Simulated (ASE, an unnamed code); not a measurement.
# Gaps and forces of SiC(111) slab, H on both faces (450 atoms) up the ladder of functionals, part 2 of 2

What does exact exchange change in SiC(111) slab, H on both faces (450 atoms)?

unnamed code; Kohn-Sham DFT, PBE+D3(BJ), PAW (set soft_2), plane waves.

The cell: 200 Si, 200 C and 50 H. Beside vacuum, support functions can miss their usual error bounds without a warning. Only the Γ point is sampled, in a cell whose shortest periodic width is 13 Å.

So far. Step 11 (Another try, on a changed input): The fault in the input: an unknown functional (hamiltonian.xc = "lda+u"). The fix is to type the functional by a name that the program lists. Step 12 (A repeat): Forces differ from the reference by 0 meV/Å r.m.s., 0 % of their size.

## Step 13: The ladder side by side

Differences are against the plane-wave reference (Kohn-Sham DFT, PBE+D3(BJ), PAW (set soft_2), plane waves), whose r.m.s. force component is 0.628 eV/Å. Energies are set beside the reference only for runs with its functional, potentials and electron count. Times are for 1 × NVIDIA GB200 with 32 threads of Arm Neoverse V2, shared host. The reference's time includes grids, which some other runs skip.

| run | Δ force, r.m.s. (meV/Å) | share of r.m.s. force (%) | Δ energy (meV/atom) | Δ gap (eV) | cycles | time | host memory (GiB) |
| --- | --- | --- | --- | --- | --- | --- | --- |
| reference | - | - | - | - | 9 | 6.5 s | 2.9 |
| functional HSE06+D3(BJ) | 46.2 | 7.34 | - | 0.917 | 21 | 67 s | 10.0 |
| functional r2SCAN+D3(BJ) (500 eV) | 45.6 | 7.26 | - | 0.343 | 9 | 9.3 s | 3.5 |
| functional LDA (no dispersion) | 66.3 | 10.6 | - | -0.0304 | 9 | 6.1 s | 2.8 |
| functional HSE06+D3(BJ), support functions | 47.1 | 7.49 | - | 0.917 | 19 | 29 s | 4.8 |
| functional PBE0+D3(BJ) | 48.0 | 7.63 | - | 1.65 | 21 | 67 s | 9.9 |
| functional PBEsol+D3(BJ) | 42.0 | 6.68 | - | -0.098 | 9 | 5.8 s | 2.8 |
| functional B3LYP+D3(BJ) | 72.8 | 11.6 | - | 1.63 | 21 | 65 s | 10 |
| functional PBE0+D3(BJ), support functions | 48.9 | 7.78 | - | 1.65 | 20 | 2.2 min | 6.8 |
| repeat of the reference | 0 | 0 | 0 | 0 | 9 | 5.8 s | 2.8 |

## Step 14: The reference in detail

The comparisons rest on this run, so its electronic structure is set out here.

Length of the force by element:

| element | coordination | atoms | mean length of the force (eV/Å) | spread | least | most |
| --- | --- | --- | --- | --- | --- | --- |
| C | all | 200 | 1.05 | 0.543 | 0.221 | 4.02 |
| H | all | 50 | 0.608 | 0.618 | 0.0299 | 2.86 |
| Si | all | 200 | 0.953 | 0.420 | 0.194 | 2.42 |

Löwdin charges by element (they lack the spilled electrons, 0.037 e an atom on average):

| element | coordination | atoms | mean charge (e) | spread | least | most |
| --- | --- | --- | --- | --- | --- | --- |
| C | all | 200 | -0.973 | 0.0177 | -1.01 | -0.915 |
| H | all | 50 | 0.058 | 0.151 | -0.105 | 0.225 |
| Si | all | 200 | 1.04 | 0.0478 | 0.898 | 1.12 |

By region:

| region | atoms | mean length of the force (eV/Å) |
| --- | --- | --- |
| slab | 400 | 1 |
| hydrogen | 50 | 0.608 |

Density of states as counts of states in windows of 1 eV (from the Fermi level), total and some projections:

| from (eV) | to (eV) | total | C p | Si p | Si s | C s |
| --- | --- | --- | --- | --- | --- | --- |
| -10 | -9 | 0.0 | 0.0 | 0.0 | 0.0 | 0.0 |
| -9 | -8 | 50.8 | 23.6 | 12.8 | 11.3 | 1.8 |
| -8 | -7 | 146.8 | 70.3 | 21.9 | 41.8 | 8.4 |
| -7 | -6 | 97.0 | 45.8 | 15.5 | 18.9 | 11.9 |
| -6 | -5 | 132.0 | 68.4 | 39.7 | 9.5 | 9.1 |
| -5 | -4 | 129.3 | 69.5 | 36.8 | 8.3 | 6.8 |
| -4 | -3 | 242.3 | 142.7 | 72.4 | 9.7 | 6.8 |
| -3 | -2 | 208.7 | 135.8 | 53.9 | 4.8 | 4.8 |
| -2 | -1 | 172.6 | 127.3 | 36.4 | 0.9 | 1.0 |
| -1 | 0 | 67.8 | 56.2 | 9.0 | 0.1 | 0.2 |
| 0 | 1 | 2.8 | 2.4 | 0.2 | 0.0 | 0.0 |
| 1 | 2 | 13.0 | 0.4 | 6.6 | 0.2 | 3.6 |
| 2 | 3 | 35.0 | 3.6 | 16.1 | 1.3 | 7.4 |
| 3 | 4 | 58.2 | 8.8 | 25.0 | 2.8 | 8.1 |
| 4 | 5 | 209.8 | 38.6 | 76.6 | 17.0 | 16.2 |

The curve was stored every 0.10 eV, coarse against its broadening of 0.08 eV, so these counts are rough.

With fixed occupations the program's Fermi level is the highest filled level; weight inside the gap is the broadening of levels at its edges.

Between -16 and -10 eV lie 400 more states.

Not all projections were asked for or kept, so they needn't add up to the total.

The levels nearest the highest filled one (over half full), pooled over k-points and spins:

| level less the highest filled one (eV) | occupation |
| --- | --- |
| -0.457 | 2 |
| -0.429 | 2 |
| -0.351 | 2 |
| -0.323 | 2 |
| -0.0406 | 2 |
| 0 | 2 |
| 1.52 | 0 |
| 1.53 | 0 |
| 1.55 | 0 |
| 1.57 | 0 |
| 1.58 | 0 |
| 1.59 | 0 |

Planar average of the electrostatic potential energy along the normal, with the Fermi level as zero, after a running mean with a triangular window 4 Å wide at its base:

| height (Å) | potential energy (eV) |
| --- | --- |
| 0.0 | 4.72 |
| 0.9 | 4.61 |
| 1.7 | 4.50 |
| 2.6 | 4.36 |
| 3.6 | 3.83 |
| 4.4 | 1.94 |
| 5.3 | -2.31 |
| 6.1 | -6.50 |
| 7.0 | -7.60 |
| 7.8 | -7.43 |
| 8.7 | -7.93 |
| 9.7 | -7.74 |
| 10.6 | -7.56 |
| 11.4 | -8.01 |
| 12.3 | -7.75 |
| 13.1 | -7.63 |
| 14.0 | -8.04 |
| 14.8 | -7.78 |
| 15.8 | -7.84 |
| 16.7 | -8.15 |
| 17.6 | -7.78 |
| 18.4 | -7.94 |
| 19.3 | -8.18 |
| 20.1 | -7.83 |
| 21.0 | -8.07 |
| 22.0 | -8.19 |
| 22.8 | -7.77 |
| 23.7 | -8.03 |
| 24.5 | -6.71 |
| 25.4 | -2.20 |
| 26.3 | 2.37 |
| 27.1 | 4.46 |
| 28.1 | 4.99 |
| 29.0 | 4.95 |
| 29.8 | 4.84 |
| 30.7 | 4.74 |

Mean Löwdin charges: C -0.97, H +0.06, Si +1.04 e (they miss 1.0 % of the electrons, so they add up to more than the cell's charge). The potential slopes across the vacuum by 0.13 eV/Å: the slab bears a dipole, and with periodic images along the normal there is no flat vacuum level to read.

## Step 15: Structure statistics

These statistics describe the geometry on which the runs were made.

Normalised to the volume that the atoms fill. Pair distribution functions g(r), in bins of 0.2 Å:

| r (Å) | total | C-C | C-Si | C-H | Si-Si | Si-H | H-H |
| --- | --- | --- | --- | --- | --- | --- | --- |
| 1.00 | 0.33 | 0.00 | 0.00 | 3.29 | 0.00 | 0.00 | 0.00 |
| 1.20 | 0.07 | 0.00 | 0.00 | 0.74 | 0.00 | 0.00 | 0.00 |
| 1.40 | 0.15 | 0.00 | 0.00 | 0.00 | 0.00 | 1.57 | 0.00 |
| 1.60 | 0.06 | 0.00 | 0.00 | 0.00 | 0.00 | 0.56 | 0.00 |
| 1.80 | 2.71 | 0.00 | 6.86 | 0.00 | 0.00 | 0.00 | 0.00 |
| 2.00 | 1.32 | 0.00 | 3.35 | 0.00 | 0.00 | 0.00 | 0.00 |
| 2.20 | 0.00 | 0.00 | 0.00 | 0.00 | 0.00 | 0.00 | 0.00 |
| 2.40 | 0.19 | 0.00 | 0.00 | 0.00 | 0.00 | 1.89 | 0.00 |
| 2.60 | 0.04 | 0.00 | 0.00 | 0.03 | 0.00 | 0.41 | 0.00 |
| 2.80 | 0.18 | 0.00 | 0.00 | 1.82 | 0.00 | 0.00 | 0.00 |
| 3.00 | 3.42 | 7.96 | 0.00 | 0.00 | 8.22 | 0.00 | 17.70 |
| 3.20 | 1.49 | 3.15 | 0.00 | 2.33 | 2.86 | 0.00 | 6.00 |
| 3.40 | 0.27 | 0.00 | 0.00 | 0.31 | 0.00 | 2.40 | 0.00 |
| 3.60 | 3.08 | 0.00 | 7.81 | 0.00 | 0.00 | 0.00 | 0.00 |
| 3.80 | 0.00 | 0.00 | 0.01 | 0.00 | 0.00 | 0.00 | 0.00 |
| 4.00 | 0.18 | 0.00 | 0.00 | 0.93 | 0.00 | 0.90 | 0.00 |
| 4.20 | 0.10 | 0.05 | 0.00 | 0.77 | 0.05 | 0.00 | 0.00 |
| 4.40 | 1.08 | 2.54 | 0.00 | 0.00 | 2.54 | 0.73 | 0.00 |
| 4.60 | 0.14 | 0.00 | 0.18 | 0.00 | 0.00 | 0.67 | 0.00 |
| 4.80 | 1.72 | 0.00 | 4.34 | 0.02 | 0.00 | 0.00 | 0.00 |
| 5.00 | 0.22 | 0.00 | 0.00 | 1.10 | 0.00 | 1.11 | 0.00 |
| 5.20 | 0.34 | 0.54 | 0.00 | 1.07 | 0.61 | 0.01 | 0.76 |
| 5.40 | 2.74 | 6.36 | 0.00 | 0.92 | 6.27 | 0.61 | 7.15 |
| 5.60 | 1.53 | 0.00 | 3.56 | 0.02 | 0.00 | 1.25 | 0.00 |
| 5.80 | 0.21 | 0.00 | 0.39 | 0.52 | 0.00 | 0.00 | 0.00 |
| 6.00 | 0.08 | 0.02 | 0.00 | 0.69 | 0.03 | 0.00 | 0.12 |
| 6.20 | 1.24 | 2.57 | 0.00 | 0.67 | 2.57 | 0.88 | 5.78 |
| 6.40 | 1.90 | 0.00 | 4.39 | 0.39 | 0.00 | 1.26 | 0.00 |

Bonds by pair of elements; cutoffs follow the first minimum of g(r), held within bounds set by covalent radii, and pairs that aren't listed don't count as bonded (cutoffs were set anew for this text, so counts can differ from the run's own analysis):

| pair A-B | cutoff (Å) | bonds | mean length (Å) | spread (Å) | shortest (Å) | B about A | A about B |
| --- | --- | --- | --- | --- | --- | --- | --- |
| C-Si | 2.28 | 775 | 1.89 | 0.029 | 1.78 | 3.88 | 3.88 |
| C-H | 1.34 | 25 | 1.08 | 0.023 | 1.03 | 0.125 | 0.5 |
| Si-H | 1.78 | 25 | 1.49 | 0.027 | 1.43 | 0.125 | 0.5 |

How many atoms have how many bonded neighbours:

| element | mean | 1 | 4 |
| --- | --- | --- | --- |
| C | 4 | 0 | 200 |
| H | 1 | 50 | 0 |
| Si | 4 | 0 | 200 |

Counting bonds as in the table, all C atoms have 4, all H atoms have 1 and all Si atoms have 4 bonded neighbours.

A closer look about C18, which bears the longest force: 8 atoms, nearest first, numbered in the order of the input, with positions taken from that point.

| atom | x | y | z | distance (Å) | bonds | Löwdin charge (e) | Fx | Fy | Fz (eV/Å) |
| --- | --- | --- | --- | --- | --- | --- | --- | --- | --- |
| C18 | 0.00 | 0.00 | 0.00 | 0.00 | 4 | -0.93 | -0.39 | -0.63 | 3.95 |
| H403 | -0.02 | -0.04 | -1.03 | 1.03 | 1 | 0.22 | 0.00 | 0.02 | -2.64 |
| Si17 | -0.02 | 1.76 | 0.68 | 1.89 | 4 | 1.09 | 0.28 | -0.48 | -0.70 |
| Si81 | 1.54 | -0.92 | 0.66 | 1.91 | 4 | 1.06 | -0.09 | 0.72 | -0.27 |
| Si1 | -1.59 | -0.93 | 0.67 | 1.96 | 4 | 1.08 | 1.30 | 0.81 | -0.35 |
| C354 | -1.56 | 2.60 | 0.09 | 3.03 | 4 | -0.93 | -0.45 | 0.77 | 0.42 |
| C34 | 1.53 | 2.65 | 0.03 | 3.06 | 4 | -0.94 | -0.40 | 0.04 | 1.70 |
| C98 | 3.09 | -0.01 | 0.02 | 3.09 | 4 | -0.94 | -0.40 | 0.02 | 3.88 |

The column of bonds counts only the pairs C-Si within 2.28 Å, C-H within 1.34 Å, Si-H within 1.78 Å; other neighbours, such as metal atoms beside each other in a compound, aren't counted, and periodic images can show an atom twice.

## Step 16: Results

- free energy per atom: -396.2865 eV/atom
- r.m.s. force component: 0.6284 eV/Å
- gap (highest filled to lowest empty level): 1.519 eV
- wall time of the 10 DFT runs: 6.5 min

In order of size, the gap is 1.42 eV (PBEsol), 1.49 eV (LDA), 1.52 eV (PBE), 1.86 eV (r2SCAN), 2.44 eV (HSE06), 3.15 eV (B3LYP) and 3.17 eV (PBE0). Among the changes of functional, dispersion, potentials or spin set against this reference that can be judged, functional B3LYP+D3(BJ) moves the forces most, by 73 meV/Å r.m.s. (12 %). Left aside here: functional HSE06+D3(BJ), support functions (47 meV/Å) and functional PBE0+D3(BJ), support functions (49 meV/Å). The gap changes by +0.92 eV with HSE06 (besides, the parameters of the dispersion term change with the functional).

Between filled and empty levels lie 1.52 eV at Γ alone; the mesh holds the band edges only if they fold onto it, so the gap at this level can be narrower or closed, and states at the surface or the caps may set it. Counting bonds as in the table, all C atoms have 4, all H atoms have 1 and all Si atoms have 4 bonded neighbours.

**Limits.** The geometry was built by rule, was displaced at random and isn't relaxed at this level: its force components are 0.63 eV/Å r.m.s. The slab bears a dipole and has periodic images along its normal, so a spurious field crosses the vacuum.

[Hosts, paths, dates, database ids (printed as entryN), source tags and the programs' standing remarks are cut or masked in the printed files.]
